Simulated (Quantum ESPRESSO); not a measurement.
# Magnetic state of CrSiTe3 from several starts, part 2 of 3

Does CrSiTe3 prefer parallel or opposed moments?

Quantum ESPRESSO 7.5; PBEsol with U = 3.5 eV on Cr d (ortho-atomic projectors); plane waves with GBRV 1.5 PBEsol potentials, no spin-orbit coupling.

So far, absolute magnetization (μB): step 2 (run 1, typed as ferro ++) 9.50.

**3. Run 2 (antiferro +−)**

Input file pw.in:

```
&CONTROL
  calculation = 'scf'
  prefix = 'pwscf'
  outdir = './tmp'
  pseudo_dir = './pseudo'
  disk_io = 'nowf'
/
&SYSTEM
  ibrav = 0
  celldm(1) = 8
  nat = 10
  ntyp = 4
  ecutwfc = 40
  ecutrho = 280
  nbnd = 49
  occupations = 'smearing'
  smearing = 'fd'
  degauss = 0.00367493
  nspin = 2
  starting_magnetization(1) = 0.2143
  starting_magnetization(2) = -0.2143
  starting_magnetization(3) = 0
  starting_magnetization(4) = 0
/
&ELECTRONS
  conv_thr = 2d-08
  electron_maxstep = 150
  mixing_beta = 0.3
/
ATOMIC_SPECIES
Cr1    51.9961 cr_pbesol_v1.5.uspp.F.UPF
Cr2    51.9961 cr_pbesol_v1.5.uspp.F.UPF
Si     28.0850 si_pbesol_v1.uspp.F.UPF
Te    127.6000 te_pbesol_v1.uspp.F.UPF
CELL_PARAMETERS alat
   0.8067385939986    0.4657707444155    1.7143779670744
  -0.8067385939986    0.4657707444155    1.7143779670744
   0.0000000000000   -0.9315414888310    1.7143779670744
ATOMIC_POSITIONS crystal
Cr1     0.6661873000    0.6661873000    0.6661873000
Cr2     0.3338127000    0.3338127000    0.3338127000
Si      0.0522024200    0.0522024200    0.0522024200
Si      0.9477975800    0.9477975800    0.9477975800
Te      0.7211835100    0.0776504400    0.4397477900
Te      0.4397477900    0.7211835100    0.0776504400
Te      0.0776504400    0.4397477900    0.7211835100
Te      0.9223495600    0.5602522100    0.2788164900
Te      0.5602522100    0.2788164900    0.9223495600
Te      0.2788164900    0.9223495600    0.5602522100
K_POINTS automatic
4 4 4 0 0 0
HUBBARD {ortho-atomic}
U Cr1-3d 3.5000
U Cr2-3d 3.5000
```

The run is started by

```sh
> OMP_NUM_THREADS=1 mpirun -n 4 pw.x -nk 4 -in pw.in > pw.out
```

Log:

```text
[banner, memory and clock lines left out]
Program PWSCF v.7.5 starts

     Message from routine setup:
     using ibrav=0 with symmetry is DISCOURAGED, use correct ibrav instead

     bravais-lattice index     =            0
     lattice parameter (alat)  =       8.0000  a.u.
     unit-cell volume          =    1978.9409 (a.u.)^3
     number of atoms/cell      =           10
     number of atomic types    =            4
     number of electrons       =        72.00
     number of Kohn-Sham states=           49
     kinetic-energy cutoff     =      40.0000  Ry
     charge density cutoff     =     280.0000  Ry
     scf convergence threshold =      2.0E-08
     mixing beta               =       0.3000
     number of iterations used =            8  plain     mixing
     Exchange-correlation= SLA  PW   PSX  PSC
                           (   1   4  10   8   0   0   0)
     Hubbard projectors: ortho-atomic
     Hubbard parameters of DFT+U (Dudarev formulation) in eV:
     U(Cr1-3d) =  3.5000
     U(Cr2-3d) =  3.5000

     Internal variables: lda_plus_u =T, lda_plus_u_kind = 0

     Internal variables: orbital_resolved =F, hub_pot_fix =F, apply_U = F

     celldm(1)=   8.000000  celldm(2)=   0.000000  celldm(3)=   0.000000
     celldm(4)=   0.000000  celldm(5)=   0.000000  celldm(6)=   0.000000

     crystal axes: (cart. coord. in units of alat)
               a(1) = (   0.806739   0.465771   1.714378 )
               a(2) = (  -0.806739   0.465771   1.714378 )
               a(3) = (   0.000000  -0.931541   1.714378 )

     reciprocal axes: (cart. coord. in units 2 pi/alat)
               b(1) = (  0.619779  0.357830  0.194434 )
               b(2) = ( -0.619779  0.357830  0.194434 )
               b(3) = (  0.000000 -0.715660  0.194434 )

     PseudoPot. # 1 for Cr read from file:
     cr_pbesol_v1.5.uspp.F.UPF
     Pseudo is Ultrasoft + core correction, Zval = 14.0

     PseudoPot. # 2 for Cr read from file:
     cr_pbesol_v1.5.uspp.F.UPF
     Pseudo is Ultrasoft + core correction, Zval = 14.0

     PseudoPot. # 3 for Si read from file:
     si_pbesol_v1.uspp.F.UPF
     Pseudo is Ultrasoft + core correction, Zval =  4.0

     PseudoPot. # 4 for Te read from file:
     te_pbesol_v1.uspp.F.UPF
     Pseudo is Ultrasoft + core correction, Zval =  6.0

     atomic species   valence    mass     pseudopotential
     Cr1              14.00    51.99610     Cr( 1.00)
     Cr2              14.00    51.99610     Cr( 1.00)
     Si                4.00    28.08500     Si( 1.00)
     Te                6.00   127.60000     Te( 1.00)

     Starting magnetic structure
     atomic species   magnetization
     Cr1             0.214
     Cr2            -0.214
     Si              0.000
     Te              0.000

      3 Sym. Ops. (no inversion) found

   Cartesian axes

     site n.     atom                  positions (alat units)
         1        Cr1    tau(   1) = (   0.0000000  -0.0000000   3.4262905  )
         2        Cr2    tau(   2) = (  -0.0000000  -0.0000000   1.7168434  )
         3        Si     tau(   3) = (   0.0000000   0.0000000   0.2684840  )
         4        Si     tau(   4) = (   0.0000000  -0.0000000   4.8746499  )
         5        Te     tau(   5) = (   0.5191630  -0.0375698   2.1233972  )
         6        Te     tau(   6) = (  -0.2270451   0.4683932   2.1233972  )
         7        Te     tau(   7) = (  -0.2921179  -0.4308234   2.1233972  )
         8        Te     tau(   8) = (   0.2921179   0.4308234   3.0197367  )
         9        Te     tau(   9) = (   0.2270451  -0.4683932   3.0197367  )
        10        Te     tau(  10) = (  -0.5191630   0.0375698   3.0197367  )

     number of k points=    14  Fermi-Dirac smearing, width (Ry)=  0.0037
                       cart. coord. in units 2pi/alat
        k(    1) = (   0.0000000   0.0000000   0.0000000), wk =   0.0156250
        k(    2) = (   0.0000000  -0.1789149   0.0486085), wk =   0.0937500
        k(    3) = (   0.0000000   0.3578298  -0.0972170), wk =   0.0468750
        k(    4) = (  -0.1549449  -0.0894575   0.0972170), wk =   0.0937500
        k(    5) = (  -0.1549449   0.4472873  -0.0486085), wk =   0.0937500
        [... 9 further k-points ...]

     Dense  grid:   156649 G-vectors     FFT dimensions: (  90,  90,  90)

     Smooth grid:    67585 G-vectors     FFT dimensions: (  64,  64,  64)

     Generating pointlists ...
     new r_m :   0.2722 (alat units)  2.1774 (a.u.) for type    1
     new r_m :   0.2722 (alat units)  2.1774 (a.u.) for type    2
     new r_m :   0.2215 (alat units)  1.7720 (a.u.) for type    3
     new r_m :   0.2461 (alat units)  1.9684 (a.u.) for type    4

     Initial potential from superposition of free atoms

     starting charge      69.9975, renormalised to      72.0000

     negative rho (up, down):  7.830E-04 7.830E-04

     STARTING HUBBARD OCCUPATIONS:

     =================== HUBBARD OCCUPATIONS ===================
     ------------------------ ATOM    1 ------------------------
     Tr[ns(  1)] (up, down, total) =   3.40000  0.00000  3.40000
     Atomic magnetic moment for atom   1 =   3.40000
     [... lines left out ...]
     ------------------------ ATOM    2 ------------------------
     Tr[ns(  2)] (up, down, total) =   0.00000  3.40000  3.40000
     Atomic magnetic moment for atom   2 =  -3.40000
     [... lines left out ...]
     Number of occupied Hubbard levels =    6.8000

     Atomic wfc used for Hubbard projectors are orthogonalized

     Starting wfcs are   52 randomized atomic wfcs

     Self-consistent Calculation

     iteration #  1     ecut=    40.00 Ry     beta= 0.30
     Davidson diagonalization with overlap
     ethr =  1.00E-02,  avg # of iterations =  3.4

     =================== HUBBARD OCCUPATIONS ===================
     ------------------------ ATOM    1 ------------------------
     Tr[ns(  1)] (up, down, total) =   4.41624  0.56354  4.97978
     Atomic magnetic moment for atom   1 =   3.85269
     [... lines left out ...]
     ------------------------ ATOM    2 ------------------------
     Tr[ns(  2)] (up, down, total) =   0.56349  4.41625  4.97974
     Atomic magnetic moment for atom   2 =  -3.85276
     [... lines left out ...]
     Number of occupied Hubbard levels =    9.9595

     negative rho (up, down):  6.835E-04 6.836E-04

     total energy              =    -528.00491606 Ry
     estimated scf accuracy    <       1.25911590 Ry

     total magnetization       =     0.00 Bohr mag/cell
     absolute magnetization    =     8.65 Bohr mag/cell

     iteration #  2     ecut=    40.00 Ry     beta= 0.30
     Davidson diagonalization with overlap
     ethr =  1.75E-03,  avg # of iterations =  3.8

     negative rho (up, down):  1.073E-03 1.074E-03

     total energy              =    -528.19044878 Ry
     estimated scf accuracy    <       1.09952155 Ry

     total magnetization       =     0.00 Bohr mag/cell
     absolute magnetization    =     7.38 Bohr mag/cell

     [... further iterations left out ...]

     iteration # 14     ecut=    40.00 Ry     beta= 0.30
     Davidson diagonalization with overlap
     ethr =  1.28E-10,  avg # of iterations =  4.0

     negative rho (up, down):  5.021E-03 5.021E-03

     total energy              =    -528.33002797 Ry
     estimated scf accuracy    <       0.00000004 Ry

     total magnetization       =     0.00 Bohr mag/cell
     absolute magnetization    =     8.81 Bohr mag/cell

     iteration # 15     ecut=    40.00 Ry     beta= 0.30
     Davidson diagonalization with overlap
     ethr =  5.35E-11,  avg # of iterations =  2.5

     negative rho (up, down):  5.022E-03 5.022E-03

     Magnetic moment per site  (integrated on atomic sphere of radius R)
     atom   1 (R=0.272)  charge= 12.5386  magn=  3.5175
     atom   2 (R=0.272)  charge= 12.5386  magn= -3.5175
     atom   3 (R=0.221)  charge=  1.6139  magn=  0.0000
     atom   4 (R=0.221)  charge=  1.6139  magn= -0.0000
     atom   5 (R=0.246)  charge=  2.6811  magn= -0.0010
     atom   6 (R=0.246)  charge=  2.6811  magn= -0.0010
     atom   7 (R=0.246)  charge=  2.6811  magn= -0.0010
     atom   8 (R=0.246)  charge=  2.6811  magn=  0.0010
     atom   9 (R=0.246)  charge=  2.6811  magn=  0.0010
     atom  10 (R=0.246)  charge=  2.6811  magn=  0.0010

     End of self-consistent calculation

     =================== HUBBARD OCCUPATIONS ===================
     ------------------------ ATOM    1 ------------------------
     Tr[ns(  1)] (up, down, total) =   4.14701  0.34748  4.49449
     Atomic magnetic moment for atom   1 =   3.79953
     [... lines left out ...]
     ------------------------ ATOM    2 ------------------------
     Tr[ns(  2)] (up, down, total) =   0.34749  4.14704  4.49453
     Atomic magnetic moment for atom   2 =  -3.79955
     [... lines left out ...]
     Number of occupied Hubbard levels =    8.9890

     [... lines left out ...]
     the Fermi energy is     5.9637 ev

!    total energy              =    -528.33002801 Ry
     estimated scf accuracy    <          6.5E-09 Ry
     smearing contrib. (-TS)   =      -0.00002295 Ry
     internal energy E=F+TS    =    -528.33000506 Ry

     The total energy is F=E-TS. E is the sum of the following terms:
     one-electron contribution =    -348.17998434 Ry
     hartree contribution      =     197.19636716 Ry
     xc contribution           =    -139.36773075 Ry
     ewald contribution        =    -238.19940137 Ry
     Hubbard energy            =       0.22074423 Ry

     total magnetization       =    -0.00 Bohr mag/cell
     absolute magnetization    =     8.82 Bohr mag/cell

     convergence has been achieved in  15 iterations
```

It took 2.3 min on 4 MPI ranks of Arm Neoverse V1, shared host; peak memory 1.6 GiB.

Spin moment in the atom's sphere by atom:

| atom | spin moment in the atom's sphere (μB) |
| --- | --- |
| Cr1 | 3.52 |
| Cr2 | -3.52 |
| Si3 | 0.00 |
| Si4 | 0.00 |
| Te5 | 0.00 |
| Te6 | 0.00 |
| Te7 | 0.00 |
| Te8 | 0.00 |
| Te9 | 0.00 |
| Te10 | 0.00 |

Numbers from this step:

```yaml
smearing_term_ts: 3.12e-4 eV
magnetization: 0 μB
absolute_magnetization: 8.815 μB
final_state: antiferromagnetic
```

**4. Ranking**

An order is kept where moments of 0.15 μB or more survive with the typed signs; meshes match where a doubled cell samples the same k points as the first cell.

Orders:

| start | final state | typed order kept | energy over the lowest (meV a seeded atom) | largest site moment (μB) | net moment (μB a cell of the first run) | mesh matched | CPU time (s) |
| --- | --- | --- | --- | --- | --- | --- | --- |
| ferro ++ | ferromagnetic | yes | 0 | 3.545 | 6.001 | yes | 489.2 |
| antiferro +- | antiferromagnetic | yes | 45.61 | 3.518 | 0 | yes | 556.2 |

**5. The lowest state again, with its states saved**

pw.in, as its differences from that of step 3:

```diff
@@ -5,3 +5,3 @@
   pseudo_dir = './pseudo'
-  disk_io = 'nowf'
+  disk_io = 'low'
 /
@@ -11,6 +11,6 @@
   nat = 10
-  ntyp = 4
+  ntyp = 3
   ecutwfc = 40
   ecutrho = 280
-  nbnd = 49
+  nbnd = 56
   occupations = 'smearing'
@@ -20,5 +20,4 @@
   starting_magnetization(1) = 0.2143
-  starting_magnetization(2) = -0.2143
+  starting_magnetization(2) = 0
   starting_magnetization(3) = 0
-  starting_magnetization(4) = 0
 /
@@ -30,4 +29,3 @@
 ATOMIC_SPECIES
-Cr1    51.9961 cr_pbesol_v1.5.uspp.F.UPF
-Cr2    51.9961 cr_pbesol_v1.5.uspp.F.UPF
+Cr     51.9961 cr_pbesol_v1.5.uspp.F.UPF
 Si     28.0850 si_pbesol_v1.uspp.F.UPF
@@ -39,4 +37,4 @@
 ATOMIC_POSITIONS crystal
-Cr1     0.6661873000    0.6661873000    0.6661873000
-Cr2     0.3338127000    0.3338127000    0.3338127000
+Cr      0.6661873000    0.6661873000    0.6661873000
+Cr      0.3338127000    0.3338127000    0.3338127000
 Si      0.0522024200    0.0522024200    0.0522024200
@@ -52,3 +50,2 @@
 HUBBARD {ortho-atomic}
-U Cr1-3d 3.5000
-U Cr2-3d 3.5000
+U Cr-3d 3.5000
```

Log:

```text
     [... lines left out ...]
Program PWSCF v.7.5 starts
     [... lines left out ...]
     number of atoms/cell      =           10
     [... lines left out ...]
     number of electrons       =        72.00
     number of Kohn-Sham states=           56
     kinetic-energy cutoff     =      40.0000  Ry
     charge density cutoff     =     280.0000  Ry
     scf convergence threshold =      2.0E-08
     [... lines left out ...]
      6 Sym. Ops., with inversion, found
     [... lines left out ...]
     number of k points=    14  Fermi-Dirac smearing, width (Ry)=  0.0037
     [... lines left out ...]
     iteration # 13     ecut=    40.00 Ry     beta= 0.30
     [... lines left out ...]
     Magnetic moment per site  (integrated on atomic sphere of radius R)
     atom   1 (R=0.272)  charge= 12.5420  magn=  3.5447
     atom   2 (R=0.272)  charge= 12.5420  magn=  3.5447
     atom   3 (R=0.221)  charge=  1.6142  magn=  0.0085
     atom   4 (R=0.221)  charge=  1.6142  magn=  0.0085
     atom   5 (R=0.246)  charge=  2.6811  magn= -0.1332
     atom   6 (R=0.246)  charge=  2.6811  magn= -0.1332
     atom   7 (R=0.246)  charge=  2.6811  magn= -0.1332
     atom   8 (R=0.246)  charge=  2.6811  magn= -0.1332
     atom   9 (R=0.246)  charge=  2.6811  magn= -0.1332
     atom  10 (R=0.246)  charge=  2.6811  magn= -0.1332
     [... lines left out ...]
     Tr[ns(  1)] (up, down, total) =   4.15616  0.34194  4.49810
     [... lines left out ...]
     Tr[ns(  2)] (up, down, total) =   4.15616  0.34194  4.49810
     [... lines left out ...]
     the Fermi energy is     5.8592 ev
!    total energy              =    -528.33673212 Ry
     estimated scf accuracy    <          7.2E-09 Ry
     smearing contrib. (-TS)   =      -0.00016273 Ry
     [... lines left out ...]
     total magnetization       =     6.00 Bohr mag/cell
     absolute magnetization    =     9.50 Bohr mag/cell
     convergence has been achieved in  13 iterations
```

Run time: 2.2 min. Hardware: 4 MPI ranks; peak memory 1.5 GiB.

Numbers from this step:

```yaml
smearing_term_ts: 0.002214 eV
magnetization: 6.001 μB
absolute_magnetization: 9.502 μB
final_state: ferromagnetic
largest_moment: 3.545 μB
```

(Part 2 of 3 ends here.)

[Logs and program files are shortened in this print: banners, set-up blocks, solver, clock and traceback lines can be left out without a mark of their own.]

[Logs are printed without paths, hosts, clocks, repeated set-up lines and the standing remarks that a program may print on its own settings, such as how far it seeks lower states.]

[Hosts, paths, dates, database ids (printed as entryN), source tags and the programs' standing remarks are cut or masked in the printed files.]

[Where a cell is said to come from a database of computed structures, the database is the Materials Project.]
